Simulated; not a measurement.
# Simulated STM of OH on Pd(100), top site, part 3 of 3

Wanted: filled- and empty-state images of OH on Pd(100), top site.

Plane-wave DFT, PBE-D3(BJ), built-in PAW (the session's first sound run).

So far, work function, upper face (eV): step 2 (relaxing the slab) 4.94.

## (3) Band densities for the images (continued)

Level of this step: plane-wave DFT, PBE-D3(BJ), built-in PAW; Tersoff-Hamann images.

Band density in the ca plane at fractional y = 0.000, with atoms of Pd and O and H within 0.2 Å of it.

Values in Å⁻³, 12 rows by 16 columns, each cell a mean:
```
0.1 0.7 0.4 0.0 0.0 0.7 0.3 0.5 0.1 0.0 0.0 0.0 0.0 0.0 0.0 0.0
0.0 0.1 0.0 0.0 0.0 0.1 0.0 0.0 0.0 0.0 0.0 0.0 0.0 0.0 0.0 0.0
0.0 0.1 0.1 0.0 0.0 0.1 0.1 0.0 0.0 0.0 0.0 0.0 0.0 0.0 0.0 0.0
0.1 0.9 0.6 0.0 0.1 1.1 0.5 0.0 0.0 0.0 0.0 0.0 0.0 0.0 0.0 0.0
0.1 0.7 0.4 0.0 0.1 0.8 0.4 0.0 0.0 0.0 0.0 0.0 0.0 0.0 0.0 0.0
0.0 0.1 0.0 0.0 0.0 0.1 0.0 0.0 0.0 0.0 0.0 0.0 0.0 0.0 0.0 0.0
0.0 0.1 0.1 0.0 0.0 0.2 0.1 0.0 0.0 0.0 0.0 0.0 0.0 0.0 0.0 0.0
0.1 0.9 0.6 0.0 0.1 1.1 0.5 0.0 0.0 0.0 0.0 0.0 0.0 0.0 0.0 0.0
0.1 0.7 0.4 0.0 0.1 0.7 0.3 0.0 0.0 0.0 0.0 0.0 0.0 0.0 0.0 0.0
0.0 0.1 0.0 0.0 0.0 0.1 0.0 0.0 0.0 0.0 0.0 0.0 0.0 0.0 0.0 0.0
0.0 0.2 0.1 0.0 0.0 0.1 0.1 0.1 0.0 0.0 0.0 0.0 0.0 0.0 0.0 0.0
0.1 1.0 0.6 0.0 0.1 0.9 0.4 0.6 0.1 0.0 0.0 0.0 0.0 0.0 0.0 0.0
```
Columns run along c (16.0 Å, from fractional 0.29 to 0.96 of the cell), rows up along a (8.3 Å). Atoms in or near the plane, at fractional coordinates: Pd at (0.36, 0.00), Pd at (0.36, 0.33), Pd at (0.36, 0.67), Pd at (0.52, 0.00), Pd at (0.52, 0.34), Pd at (0.52, 0.66), O at (0.61, 0.00), H at (0.65, 0.00).

Band density in the ca plane at fractional y = 0.000, with atoms of Pd and O and H within 0.2 Å of it.

Ten steps, logarithmic in the rise over the least value, from '0' (0.0 Å⁻³) to '9' (3.1 Å⁻³), each cell a mean:
```
00001368998520013588862488521000000000000000
00001356775311112466641356420000000000000000
00001234442111211233320123210000000000000000
00001123321112211112211011000000000000000000
00001234543111111244432100000000000000000000
00001357776311112577763100000000000000000000
00001368998520014799974210000000000000000000
00001469998520014799985210000000000000000000
00001357886411113688864210000000000000000000
00001234553211111345542100000000000000000000
00000123321112211123322100000000000000000000
00001133332111211234432100000000000000000000
00001246665311112467653100000000000000000000
00001368998420013799974210000000000000000000
00001479998520014799985210000000000000000000
00001368887421013688874200000000000000000000
00001245664211112456642100000000000000000000
00001123332111211123321100000000000000000000
00001123321112211122210112100000000000000000
00001245654211112345531244310000000000000000
00001357887421112578751477521000000000000000
00002479998520013689972388321000000000000000
```
Columns run along c (16.0 Å, from fractional 0.23 to 0.90 of the cell), rows up along a (8.3 Å). Atoms in or near the plane, at fractional coordinates: Pd at (0.36, 0.00), Pd at (0.36, 0.33), Pd at (0.36, 0.67), Pd at (0.52, 0.00), Pd at (0.52, 0.34), Pd at (0.52, 0.66), O at (0.61, 0.00), H at (0.65, 0.00).

By hand: a state at energy E under a flat barrier decays with κ = 0.512 √(barrier in eV) Å⁻¹. For the window at +0.3 V the mean barrier is 4.97 − (+0.15) = 4.82 eV, so κ = 1.12 Å⁻¹ for states at the zone centre; the fit gives 1.24 Å⁻¹. It is larger, as for states with momentum along the surface, which decay faster.

Over the biases and setpoints the corrugation runs from 0.77 to 1.6 Å.

## (4) Varying the input

A run with a changed input: it repeats the earlier run that gave the images with kpoints.mp_grid.grid from [8, 8, 1] to [2, 2, 1]; its output block differs too.

Input file input.yaml:

```yaml
crystal:
  lattice:
    - [8.2519361364, 0.0, 0.0]
    - [0.0, 8.2519361364, 0.0]
    - [0.0, 0.0, 23.76907]
  atoms:
    - { symbol: Pd, position: [0.0, 0.0, 0.3576075968] }
    - { symbol: Pd, position: [0.0, 0.33333333, 0.3576075968] }
    - { symbol: Pd, position: [0.0, 0.66666667, 0.3576075968] }
    - { symbol: Pd, position: [0.33333333, 0.0, 0.3576075968] }
    - { symbol: Pd, position: [0.33333333, 0.33333333, 0.3576075968] }
    - { symbol: Pd, position: [0.33333333, 0.66666667, 0.3576075968] }
    - { symbol: Pd, position: [0.66666667, 0.0, 0.3576075968] }
    - { symbol: Pd, position: [0.66666667, 0.33333333, 0.3576075968] }
    - { symbol: Pd, position: [0.66666667, 0.66666667, 0.3576075968] }
    - { symbol: Pd, position: [0.1660245293, 0.1660245293, 0.4399390014] }
    - { symbol: Pd, position: [0.1665305182, 0.5, 0.4393867867] }
    - { symbol: Pd, position: [0.1660245293, 0.8339754707, 0.4399390014] }
    - { symbol: Pd, position: [0.5, 0.1665305182, 0.4393867867] }
    - { symbol: Pd, position: [0.5, 0.5, 0.4392351679] }
    - { symbol: Pd, position: [0.5, 0.8334694818, 0.4393867867] }
    - { symbol: Pd, position: [0.8339754707, 0.1660245293, 0.4399390014] }
    - { symbol: Pd, position: [0.8334694818, 0.5, 0.4393867867] }
    - { symbol: Pd, position: [0.8339754707, 0.8339754707, 0.4399390014] }
    - { symbol: Pd, position: [0.0, 0.0, 0.5231973648] }
    - { symbol: Pd, position: [0.0, 0.3355538731, 0.521850665] }
    - { symbol: Pd, position: [0.0, 0.6644461269, 0.521850665] }
    - { symbol: Pd, position: [0.3355538731, 0.0, 0.521850665] }
    - { symbol: Pd, position: [0.3340198581, 0.3340198581, 0.5215022082] }
    - { symbol: Pd, position: [0.3340198581, 0.6659801419, 0.5215022082] }
    - { symbol: Pd, position: [0.6644461269, 0.0, 0.521850665] }
    - { symbol: Pd, position: [0.6659801419, 0.3340198581, 0.5215022082] }
    - { symbol: Pd, position: [0.6659801419, 0.6659801419, 0.5215022082] }
    - { symbol: O, position: [0.0, 0.0, 0.605408401] }
    - { symbol: H, position: [0.0, 0.0, 0.6459851678] }
kpoints:
  mp_grid: { grid: [2, 2, 1] }
hamiltonian:
  xc: pbe
  dispersion: d3bj
scf:
  occupations: { method: fermi_dirac, width: 0.05 }
  convergence: { dr2_threshold: 1.0e-09 }
  n_extra_bands: 52
efield:
  axis: 3
  dipole_correction: true
  ramp_position: 0.97
  ramp_width: 0.06
output:
  band_densities: [{ e_range: [-1.0, 0] }, { e_range: [0, 1.0] }]
  write_potential: true
  write_density: true
  volumetric_format: npy
basis:
  ecutwfc: "600 eV"
```

Started as:

```sh
dft run input.yaml --threads 4 --pin off --max-ram 12288MiB --backend cpu --events-out ev --progress --plain --runs-dir out
```

Numbers of over 12 decimals in the logs are rounded to 6 here.

The program printed:

```text
[...]
Crystal: 29 atoms, lattice volume = 1618.542 Å³
Basis set: ecut = 600 eV, 54027 PW (Γ)
Bands: 299, of which v1, the nominal top of the filled ones, is band 247 counted from 1 (246 counted from 0)
Symmetry: 8 space group operations
[...]
k-points: 3 of 4
[...]
SCF iter   1: F=—  HF=-188846.997586 eV  |F-HF|=—  |Δ(HF+E_count)|=         —  Δρ=7.96e-3  dr2=1.70e0  ethr=1.77e-3  p=0.072 e·Å  D=8.02e-3 V/Å  ΔV_dip=-0.19 eV  dr2_dipole=2.16e-1  V_vac-E_F(+/−)=4.76/4.95 eV  ⟨swp⟩=7.3  Hψ=3925  notcnv=0  defer=47
[...]
SCF iter  17: F=-188846.926908 eV  HF=-188846.926908 eV  |F-HF|=1.25e-9  |Δ(HF+E_count)|=   3.61e-9  Δρ=1.31e-7  dr2=5.47e-10  ethr=1.00e-12  p=0.048 e·Å  D=5.39e-3 V/Å  ΔV_dip=-0.13 eV  dr2_dipole=5.42e-12  V_vac-E_F(+/−)=4.87/5.00 eV  ⟨swp⟩=24.0  Hψ=4564  notcnv=0
SCF 1 converged in 17 iterations: F = -188846.926908 eV  dr2 = 5.47e-10
[...]
WARN: The output density's exchange-correlation potential varies sharply where the density is thin. Do not read a vacuum level from v_tot or v_xc, or from such a field of the output density. On a cell that repeats whose density bears no net charge and no dipole along the vacuum's axis use v_es (v_loc + v_h of the components); under efield.dipole_correction with no amplitude use v_es + v_field, which holds any externa [...]
SCF converged after 17 iterations
Free energy (F): -188846.926908 eV
[...]
Internal energy: -188846.257528 eV  (E = F + TS)
E sigma→0 (E₀):  -188846.592218 eV
Entropy (-TS):   -0.669380 eV (-23.082 meV/atom)
Fermi energy:    1.198776 eV
Dipole field:    D = 0.005396 V/Å  (p = 0.048262 e·Å, saw-weighted, corrected)
Work function:   Φ+ = 4.8687 eV   Φ− = 4.9970 eV
[...]
--- Band table (eV) ---
  k-point 0: bands = [... 243 lower, 1.1544, 1.1656, 1.1656, 1.1771, 1.1809, 1.1809, 1.1879, 1.2455, ... 48 higher]
  k-point 1: bands = [... 243 lower, 1.1139, 1.1159, 1.1159, 1.1388, 1.1485, 1.1845, 1.2727, 1.2932, ... 48 higher]
  k-point 2: bands = [... 243 lower, 1.1924, 1.2155, 1.2278, 1.2278, 1.2569, 1.3988, 1.4909, 1.4909, ... 48 higher]
--- Band densities, each state counted as filled ---
  window                                       electrons  max residual (eV)  cut levels
  e_range: [-1, 0]                             73.500000             2.9e-6           0
  e_range: [0, 1]                              15.500000             2.0e-5           0
```

Run time: 98 s. Hardware: 4 threads of Arm Neoverse V2, shared host; peak memory 9.2 GiB.

```csv
quantity,this run,earlier run,difference
"work function, upper face (eV)",4.869,4.968,-0.099
"work function, lower face (eV)",4.997,5.094,-0.097
dipole along the normal (e·Å),0.04826,0.04741,8.5e-4
decay constant at -1 V (Å⁻¹),1.299,1.312,-0.013
"corrugation at -1 V, setpoint from 3.5 Å (Å)",0.9966,0.9345,0.062
decay constant at +1 V (Å⁻¹),1.126,1.192,-0.066
"corrugation at +1 V, setpoint from 3.5 Å (Å)",1.155,1.247,-0.092
```

What moves beyond 0.01 in its unit (for the dipole 0.5 % and 5e-5 e·Å, for corrugations under 0.1 Å a tenth of their size): work function, upper face (-0.0988 eV), work function, lower face (-0.0966 eV), corrugation at +1 V, setpoint from 3.5 Å (-0.092 Å), decay constant at +1 V (-0.0661 Å⁻¹) and corrugation at -1 V, setpoint from 3.5 Å (+0.0621 Å), among others.

The change shows in the results, which are not taken further.

## (5) A changed input

An input spoilt on purpose, to show how the run answers: it repeats the earlier run that gave the images with scf.n_extra_bands from 52 to 0 and scf.occupations from method: fermi_dirac, width: 0.05 to method: fermi_dirac, width: 0.3, and scf.max_iter set to 100; its output block differs too.

Changes to input.yaml since step 4:

```diff
@@ -36,3 +36,3 @@
 kpoints:
-  mp_grid: { grid: [2, 2, 1] }
+  mp_grid: { grid: [8, 8, 1] }
 hamiltonian:
@@ -41,5 +41,6 @@
 scf:
-  occupations: { method: fermi_dirac, width: 0.05 }
+  occupations: { method: fermi_dirac, width: 0.3 }
   convergence: { dr2_threshold: 1.0e-09 }
-  n_extra_bands: 52
+  n_extra_bands: 0
+  max_iter: 100
 efield:
```

The program printed:

```text
Error: inconsistent input (scf.n_extra_bands, scf.occupations.method): n_bands = 247 leaves no empty band above the 247 bands per channel that the deck's 493 electrons occupy, and the occupations search for the Fermi level (a smearing at a finite width, or tetrahedra): a level found among occupied bands alone can fill a metal as an insulator; raise scf.n_extra_bands until at least 248 bands are solved (omitted, it auto-derives to 336) (see scf.n_extra_bands in the input reference)
```

It took 0.06 s on 4 threads; peak memory 0.072 GiB.

The input was rejected at the start.

The program's message: “Error: inconsistent input (scf.n_extra_bands, scf.occupations.method): n_bands = 247 leaves no empty band above the 247 bands per channel that the deck's 493 electrons occupy, and the occupations sear …”

The fault put into the input: too few bands.

## (6) Summary of results

```json
{
  "work function": "4.97 eV",
  "filled states, sample bias -0.3 V, setpoint the mean density at 3.5 Å": "corrugation 0.96 Å, highest over H",
  "filled states, sample bias -1 V, setpoint the mean density at 3.5 Å": "corrugation 0.93 Å, highest over H",
  "filled states, sample bias -2 V, setpoint the mean density at 3.5 Å": "corrugation 0.92 Å, highest over H",
  "empty states, sample bias +0.3 V, setpoint the mean density at 3.5 Å": "corrugation 1.6 Å, highest over H",
  "empty states, sample bias +1 V, setpoint the mean density at 3.5 Å": "corrugation 1.2 Å, highest over H",
  "empty states, sample bias +2 V, setpoint the mean density at 3.5 Å": "corrugation 0.77 Å, highest over H"
}
```

**Reading.** The bright spots lie over H in the filled states and over H in the empty states, with corrugations from 0.77 to 1.6 Å. Between 3 and 5 Å the density falls as exp(−2κz) with κ from 1.03 to 1.33 Å⁻¹, so the current drops by a factor of 7.9 to 14 per ångström. The Tersoff-Hamann model takes an s-wave tip and leaves out forces between tip and sample. The in-plane cell was held at the value typed in, not relaxed. Spin-orbit coupling is left out, which matters for the bands of elements this heavy.

[Logs are printed without paths, hosts, clocks, repeated set-up lines and the standing remarks that a program may print on its own settings, such as how far it seeks lower states.]

[Hosts, paths, dates, database ids (printed as entryN), source tags and the programs' standing remarks are cut or masked in the printed files.]
